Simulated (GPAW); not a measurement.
# Calculated records

```xyz
5
Lattice="2.751 0.000 0.000 1.375 2.382 0.000 0.000 0.000 26.748" Properties=species:S:1:pos:R:3 subject="STM contrast on S/Pd(111)" method="GPAW, PAW setups; slab in vacuum (and 1 further level or step)" program="GPAW 26.7.0" settings_of_one_run="mode pw, cutoff 400 eV, PBE, k mesh (13, 13), fermi-dirac smearing, smearing width 0.1 eV, nbands 160, dipole on, probe 6.8 Å, height 4 Å, STM (-0.5, 0.5) V" cost="3 runs, 33 min in all on 1 thread of Arm Neoverse V2, shared host (the runs of this entry)" notes="The images are of Tersoff-Hamann type: an s-wave tip, no tip-sample forces, heights closer than in a microscope. The in-plane lattice was kept as typed, which isn’t the functional’s own and leaves some strain; spin-orbit coupling and temperature are left out." work_function_upper_and_lower_face="4.819 and 5.217 eV" dipole_along_the_normal="0.0143 e Å" corrugation_at_minus_0p5_v="0.0241 Å" corrugation_at_0p5_v="0.0892 Å"
Pd    0.000    0.000    9.000
Pd    1.375    0.794   11.246
Pd    2.751    1.588   13.559
Pd    0.000    0.000   15.933
S     2.751    1.588   17.820
```

[Logs are printed without paths, hosts, clocks, repeated set-up lines and the standing remarks that a program may print on its own settings, such as how far it seeks lower states.]

[Hosts, paths, dates, database ids (printed as entryN), source tags and the programs' standing remarks are cut or masked in the printed files.]
